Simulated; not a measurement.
# What a defect does to tunnelling through Ag/AlN/Ag, part 6 of 6

The clean Ag/AlN/Ag junction against two with a defect, one in every cell. Both electrodes are Ag fcc(001) sqrt2 x sqrt2; the barrier is AlN rock salt(001) sqrt2 x sqrt2 (non-polar). In the first transport cell, after relaxation, the nearest pair of electrode and barrier is Ag–N at 2.57 Å, along the normal, at the lower face and Ag–N at 2.57 Å, along the normal, at the upper one. The defect repeats every 4.2 Å in its plane, so the defects form a dense ordered sheet. All share a net of side 4.15 Å, which strains the lower electrode by +0.0 % and the barrier by +2.0 %, against typed lattice constants near PBE's. The first steps treat the bulk electrodes alone.

PBE DFT, plane waves, PAW files (the session's first sound run).

So far, transmission at the Fermi level (a spin, zone mean): step 4 (transmission over a wide range of energy, 48 atoms, inserted clean, spin none) 0.00377; step 5 (conductance on a fine mesh, 48 atoms, inserted clean, spin none) 0.00429; step 7 (transmission over a wide range of energy, inserted N vacancy in the middle, gap …) 0.0425; step 8 (conductance on a fine mesh, inserted N vacancy in the middle, gap between the …) 0.0434.

### 11. Conductance on a fine mesh, inserted C on N at the lower face, gap between the electrodes 11.06 Å

Level of this step: PBE DFT, plane waves, PAW files; ballistic transmission by layer matching between semi-infinite leads.

The conductance of the changed junction, on the mesh and energies of the first conductance run.

Contents of input.yaml:

```yaml
crystal:
  lattice:
    - [4.15, 0.0, 0.0]
    - [0.0, 4.15, 0.0]
    - [0.0, 0.0, 54.0556890204]
  atoms:
    - { symbol: Ag, position: [0.5, 0.0, 0.1294960831] }
    - { symbol: Ag, position: [0.0, 0.5, 0.1294960831] }
    - { symbol: Ag, position: [0.0, 0.0, 0.1678396066] }
    - { symbol: Ag, position: [0.5, 0.5, 0.1678396066] }
    - { symbol: Ag, position: [0.5, 0.0, 0.20618313] }
    - { symbol: Ag, position: [0.0, 0.5, 0.20618313] }
    - { symbol: Ag, position: [0.0, 0.0, 0.2445266535] }
    - { symbol: Ag, position: [0.5, 0.5, 0.2445266535] }
    - { symbol: Ag, position: [0.5, 0.0, 0.2828701769] }
    - { symbol: Ag, position: [0.0, 0.5, 0.2828701769] }
    - { symbol: Ag, position: [0.0, 0.0, 0.3212137004] }
    - { symbol: Ag, position: [0.5, 0.5, 0.3212137004] }
    - { symbol: Ag, position: [0.5, 0.0, 0.3595572238] }
    - { symbol: Ag, position: [0.0, 0.5, 0.3595572238] }
    - { symbol: Ag, position: [0.0, 0.0, 0.3981901395] }
    - { symbol: Ag, position: [0.5, 0.5, 0.3978012824] }
    - { symbol: C, position: [0.0, 0.0, 0.43971524], spin: 1.0 }
    - { symbol: "N", position: [0.5, 0.5, 0.4440439488] }
    - { symbol: Al, position: [0.5, 0.0, 0.4435724033] }
    - { symbol: Al, position: [0.0, 0.5, 0.4435724033] }
    - { symbol: "N", position: [0.5, 0.0, 0.4813929097] }
    - { symbol: "N", position: [0.0, 0.5, 0.4813929097] }
    - { symbol: Al, position: [0.0, 0.0, 0.4801370258] }
    - { symbol: Al, position: [0.5, 0.5, 0.4804641701] }
    - { symbol: "N", position: [0.0, 0.0, 0.5183963232] }
    - { symbol: "N", position: [0.5, 0.5, 0.5185120128] }
    - { symbol: Al, position: [0.5, 0.0, 0.5178133682] }
    - { symbol: Al, position: [0.0, 0.5, 0.5178133682] }
    - { symbol: "N", position: [0.5, 0.0, 0.5561632888] }
    - { symbol: "N", position: [0.0, 0.5, 0.5561632888] }
    - { symbol: Al, position: [0.0, 0.0, 0.5549195782] }
    - { symbol: Al, position: [0.5, 0.5, 0.5549584082] }
    - { symbol: Ag, position: [0.5, 0.0, 0.6026922723] }
    - { symbol: Ag, position: [0.0, 0.5, 0.6026922723] }
    - { symbol: Ag, position: [0.0, 0.0, 0.6404427762] }
    - { symbol: Ag, position: [0.5, 0.5, 0.6404427762] }
    - { symbol: Ag, position: [0.5, 0.0, 0.6787862996] }
    - { symbol: Ag, position: [0.0, 0.5, 0.6787862996] }
    - { symbol: Ag, position: [0.0, 0.0, 0.7171298231] }
    - { symbol: Ag, position: [0.5, 0.5, 0.7171298231] }
    - { symbol: Ag, position: [0.5, 0.0, 0.7554733465] }
    - { symbol: Ag, position: [0.0, 0.5, 0.7554733465] }
    - { symbol: Ag, position: [0.0, 0.0, 0.79381687] }
    - { symbol: Ag, position: [0.5, 0.5, 0.79381687] }
    - { symbol: Ag, position: [0.5, 0.0, 0.8321603934] }
    - { symbol: Ag, position: [0.0, 0.5, 0.8321603934] }
    - { symbol: Ag, position: [0.0, 0.0, 0.8705039169] }
    - { symbol: Ag, position: [0.5, 0.5, 0.8705039169] }
magnetization:
  spin_polarized: true
kpoints:
  mp_grid: { grid: [8, 8, 1] }
scf:
  occupations: { method: fermi_dirac, width: 0.1 }
  max_iter: 150
hamiltonian:
  xc: pbe
output:
  transmission:
    kmesh: [14, 14]
    e_range: [-0.26, 0.27]
    de: 0.0375
    leads: [[6, 8], [40, 42]]
```

Launch:

```sh
$ dft run input.yaml --threads 8 --pin off --max-ram 40960MiB --backend cuda --events-out ev --progress --plain --runs-dir out
```

Numbers of over 12 decimals in the logs are rounded to 6 here.

The log of the run:

```text
[...]
Crystal: 48 atoms, lattice volume = 930.974 Å³
Basis set: ecut = 420 eV, 18093 PW (Γ)
Bands: 404, of which v1, the nominal top of the filled ones, is band 336 counted from 1 (335 counted from 0)
Symmetry: 8 space group operations
[...]
k-points: 15 of 64
[...]
Starting moments: Σ|m| = 1 μB on 1 of 48 sites
[...]
filled         : 2.8 meV over the level at which it is neutral
    channels       : 1.862245e0 up, 1.862245e0 down
[...]
slowest decay  : 0.2692 /Å at (0.5000, 0.5000)
[...]
filled         : 18.3 meV over the level at which it is neutral
    channels       : 1.862245e0 up, 1.862245e0 down
[...]
slowest decay  : 0.2737 /Å at (0.5000, 0.5000)
  junction   : crystal 0 to crystal 1, 13.56 to 39.10 Å
    transmission   : 5.048031e-3 up, 5.048097e-3 down
[...]
resistance     : 4.3056e-1 Ω µm² beyond half of each lead's own
[key lines of the parts left out:]
SCF converged after 16 iterations
```

The job ended after 45 s (1 × NVIDIA GB200 with 8 threads of Arm Neoverse V2, shared host; peak memory 2 GiB).

Each spin. Table of transmission, zone mean by energy, zero at the Fermi level:

| energy (eV) | transmission, up | transmission, down |
| --- | --- | --- |
| -0.260 | 0.00695 | 0.00695 |
| -0.223 | 0.00668 | 0.00668 |
| -0.185 | 0.00652 | 0.00652 |
| -0.147 | 0.00624 | 0.00624 |
| -0.110 | 0.00604 | 0.00604 |
| -0.072 | 0.00622 | 0.00622 |
| -0.035 | 0.00515 | 0.00515 |
| 0.003 | 0.00505 | 0.00505 |
| 0.040 | 0.00499 | 0.00499 |
| 0.077 | 0.00501 | 0.00501 |
| 0.115 | 0.00495 | 0.00495 |
| 0.152 | 0.00490 | 0.00490 |
| 0.190 | 0.00492 | 0.00492 |
| 0.228 | 0.00407 | 0.00407 |
| 0.265 | 0.00403 | 0.00403 |

G = 2.3e12 S/m² (1/G = 0.432 Ω µm²), 1.2 times the clean junction, a change inside the error estimates. The largest error estimate is 16 %, from the mesh across the current. In the worse lead the potential repeats within 17 meV, which the program lets pass, though it still puts 5.8 % of error on the junction's conductance through them.

### 12. The runs side by side

This step: Conductance with and without a point defect in the barrier.

No new run: the results side by side.

The runs:

| level | run | G (S/m²) | resistance beyond half of each lead's own (Ω µm²) | core seconds |
| --- | --- | --- | --- | --- |
| clean | converged | 1.94e12 | 0.514 | 117.7 |
| N vacancy in the middle | converged | 1.95e13 | 0.05019 | 133.9 |
| C on N at the lower face | converged | 2.32e12 | 0.4306 | 288.3 |

### 13. A check of the settings

In this try the input is made faulty on purpose, to show what that does.

This step: PBE DFT, plane waves, PAW files; ballistic transmission by layer matching between semi-infinite leads; changed: scf.max_iter = 1.

System of this step: Ag/AlN/Ag. The cell holds 48 atoms: 32 Ag, 8 N and 8 Al. Its edges and angles: a = 4.150 Å, b = 4.150 Å, c = 54.130 Å, α = 90.0°, β = 90.0°, γ = 90.0°. Regions: left electrode, 16 atoms (16 Ag); barrier, 16 atoms (8 N and 8 Al); right electrode, 16 atoms (16 Ag). Vacuum lies along c.

Contents of input.yaml:

```yaml
crystal:
  lattice:
    - [4.15, 0.0, 0.0]
    - [0.0, 4.15, 0.0]
    - [0.0, 0.0, 54.1300951024]
  atoms:
    - { symbol: Ag, position: [0.5, 0.0, 0.1293180806] }
    - { symbol: Ag, position: [0.0, 0.5, 0.1293180806] }
    - { symbol: Ag, position: [0.0, 0.0, 0.1676088978] }
    - { symbol: Ag, position: [0.5, 0.5, 0.1676088978] }
    - { symbol: Ag, position: [0.5, 0.0, 0.2058997151] }
    - { symbol: Ag, position: [0.0, 0.5, 0.2058997151] }
    - { symbol: Ag, position: [0.0, 0.0, 0.2441905323] }
    - { symbol: Ag, position: [0.5, 0.5, 0.2441905323] }
    - { symbol: Ag, position: [0.5, 0.0, 0.2824813496] }
    - { symbol: Ag, position: [0.0, 0.5, 0.2824813496] }
    - { symbol: Ag, position: [0.0, 0.0, 0.3207721668] }
    - { symbol: Ag, position: [0.5, 0.5, 0.3207721668] }
    - { symbol: Ag, position: [0.5, 0.0, 0.3590629841] }
    - { symbol: Ag, position: [0.0, 0.5, 0.3590629841] }
    - { symbol: Ag, position: [0.0, 0.0, 0.3966064447] }
    - { symbol: Ag, position: [0.5, 0.5, 0.3966064447] }
    - { symbol: "N", position: [0.0, 0.0, 0.4441088598] }
    - { symbol: "N", position: [0.5, 0.5, 0.4441088598] }
    - { symbol: Al, position: [0.5, 0.0, 0.4443300751] }
    - { symbol: Al, position: [0.0, 0.5, 0.4443300751] }
    - { symbol: "N", position: [0.5, 0.0, 0.48146297] }
    - { symbol: "N", position: [0.0, 0.5, 0.48146297] }
    - { symbol: Al, position: [0.0, 0.0, 0.4814576112] }
    - { symbol: Al, position: [0.5, 0.5, 0.4814576112] }
    - { symbol: "N", position: [0.0, 0.0, 0.5185370268] }
    - { symbol: "N", position: [0.5, 0.5, 0.5185370268] }
    - { symbol: Al, position: [0.5, 0.0, 0.5185423856] }
    - { symbol: Al, position: [0.0, 0.5, 0.5185423856] }
    - { symbol: "N", position: [0.5, 0.0, 0.555891127] }
    - { symbol: "N", position: [0.0, 0.5, 0.555891127] }
    - { symbol: Al, position: [0.0, 0.0, 0.5556699308] }
    - { symbol: Al, position: [0.5, 0.5, 0.5556699308] }
    - { symbol: Ag, position: [0.5, 0.0, 0.6033935542] }
    - { symbol: Ag, position: [0.0, 0.5, 0.6033935542] }
    - { symbol: Ag, position: [0.0, 0.0, 0.6409370159] }
    - { symbol: Ag, position: [0.5, 0.5, 0.6409370159] }
    - { symbol: Ag, position: [0.5, 0.0, 0.6792278332] }
    - { symbol: Ag, position: [0.0, 0.5, 0.6792278332] }
    - { symbol: Ag, position: [0.0, 0.0, 0.7175186504] }
    - { symbol: Ag, position: [0.5, 0.5, 0.7175186504] }
    - { symbol: Ag, position: [0.5, 0.0, 0.7558094677] }
    - { symbol: Ag, position: [0.0, 0.5, 0.7558094677] }
    - { symbol: Ag, position: [0.0, 0.0, 0.7941002849] }
    - { symbol: Ag, position: [0.5, 0.5, 0.7941002849] }
    - { symbol: Ag, position: [0.5, 0.0, 0.8323911022] }
    - { symbol: Ag, position: [0.0, 0.5, 0.8323911022] }
    - { symbol: Ag, position: [0.0, 0.0, 0.8706819194] }
    - { symbol: Ag, position: [0.5, 0.5, 0.8706819194] }
kpoints:
  mp_grid: { grid: [8, 8, 1] }
scf:
  occupations: { method: fermi_dirac, width: 0.1 }
  max_iter: 1
hamiltonian:
  xc: pbe
output:
  transmission:
    kmesh: [8, 8]
    e_range: [-2.1, 2.1]
    de: 0.07
    leads: [[6, 8], [40, 42]]
  dos: { projected: true, e_range: [-6, 5], de: 0.05 }
  write_potential: true
  write_density: true
  volumetric_format: npy
```

The log of the run:

```text
Engine: dft, aarch64-unknown-linux-gnu
Pseudopotentials: kind: paw
Pseudopotential: Ag, paw, valence charge 19, recommended cutoff 420 eV (normal), Ag.paw
Pseudopotential: N, paw, valence charge 5, recommended cutoff 420 eV (normal), N.paw
Pseudopotential: Al, paw, valence charge 3, recommended cutoff 420 eV (normal), Al.paw
Functional definition: PBE
  parameter kappa = 0.804
  parameter beta = 0.066725
  exchange = pbe_x(kappa = kappa, mu = beta*pi^2/3)
  correlation = pbe_c(beta = beta)
device memory: the entry about to start is reckoned to put 29.0 GiB on a device that reports 182.5 GiB free
GPU FFT provider: cuFFT
GPU libraries: cuBLAS 13.8.1, cuFFT 12.4.0, cuSOLVER 12.3.2
GPU matrix products: emulated (plane waves: as basis.precision tells), large ones in fixed point in workspaces of 1.00 GiB
Crystal: 48 atoms, lattice volume = 932.256 Å³
Basis set: ecut = 420 eV, 18093 PW (Γ)
Bands: 404, of which v1, the nominal top of the filled ones, is band 336 counted from 1 (335 counted from 0)
Symmetry: 32 space group operations
Space group: P4/nmm (ITA 129), of the structure as read, at distance tolerance 9.8e-5 Å
k-points: 15 of 64
Non-local potential: Ag, projectors of the file, l = 0: 3, l = 1: 2, l = 2: 2, l = 3: 1
Non-local potential: N, projectors of the file, l = 0: 2, l = 1: 2, l = 2: 1
Non-local potential: Al, projectors of the file, l = 0: 2, l = 1: 2, l = 2: 1
PAW form: soft (Blöchl's): semilocal exchange-correlation on the pseudo side does not see the compensation charge
PAW one-centre angular grid: Ag, 590 points (default); XC on 64 Gauss nodes
PAW one-centre angular grid: N, 110 points (default); XC on 64 Gauss nodes
PAW one-centre angular grid: Al, 110 points (default); XC on 64 Gauss nodes
Initial density: superposition of atomic densities (neutral atoms: chi_scale 0, normalization atom), corrected by the library's trained network
Initial wavefunctions: pseudopotential atomic-orbital guess
GPU buffer pool allocated for 337500 grid points (all kernels)
GPU transforms: local potential and band sums: pruned to the plane-wave sphere, on 27×27×375
Functional: x = pbe(κ = 0.804, μ = 0.219515), c = pbe(β = 0.066725)
SCF iter   1: F=—  HF=-250283.281958 eV  |F-HF|=—  |Δ(HF+E_count)|=         —  Δρ=2.46e-3  dr2=1.70e0  ethr=1.77e-3  ⟨swp⟩=10.5  Hψ=66421  notcnv=0
preconditioner: auto → LDOS  [metal: Δε(μ)=0.072 eV  Ē_g=9.784 eV  σ=0.100 eV  W_gap=0.18  n_scr=292 (ndim 8)  ℏωp=24.8 eV  f_vac=0.209  D(μ)=11.39/eV (n_scr^D=24)  β→1.0]
Error: did not converge after 1 iterations: dr2 = 1.70e0 (threshold 1.00e-7), under the density mixer `msr1`, which `scf.mixing.algorithm: auto` chose by the deck's other keys (type `scf.mixing.algorithm: msr1` to keep it); raise `scf.max_iter`, which need not help a stalled SCF, or adjust the mixing (`scf.mixing`) or, under a smearing, its width (`scf.occupations.width`, in either direction: another width is another result); this SCF holds its density and magnetisation to the symmetry operations that it keeps, and cannot end on a state that breaks one of them: if the state sought breaks one, re-run with `crystal.symmetry.detect: [rest of the remark cut]
```

The job ended after 2.1 s (1 × NVIDIA GB200 with 8 threads; peak memory 1.5 GiB).

The run stopped without converging, so none of its numbers is a property of the system.

The program's message: “Error: did not converge after 1 iterations: dr2 = 1.70e0 (threshold 1.00e-7), under the density mixer `msr1`, which `scf.mixing.algorithm: auto` chose by the deck's other keys (type `scf.mixing.algori …”

The fault put into the input: too few SCF iterations (scf.max_iter = 1).

### 14. Outcome

| Property | Result |
| --- | --- |
| conductance, clean | 1.9e12 S/m² |
| conductance, N vacancy in the middle | 1.9e13 S/m² |
| conductance, C on N at the lower face | 2.3e12 S/m² |

In words: With N vacancy in the middle the conductance is 10 times that of the clean junction. With C on N at the lower face the conductance is 1.2 times that of the clean junction, a change inside the error estimates. The program's largest error estimate on these conductances is 36 %, from the mesh across the current, in the run that gave 1.9e12 S/m². No spin-orbit coupling, phonons, disorder or image charges enter; the interfaces are ordered, one cell wide and lattice-matched by strain. Semilocal gaps are too small, which can bring a band edge of the barrier nearer to the Fermi level than it is. One defect in so small a cell is a dense ordered array, not an isolated defect.

[Logs are printed without paths, hosts, clocks, repeated set-up lines and the standing remarks that a program may print on its own settings, such as how far it seeks lower states.]

[Hosts, paths, dates, database ids (printed as entryN), source tags and the programs' standing remarks are cut or masked in the printed files.]
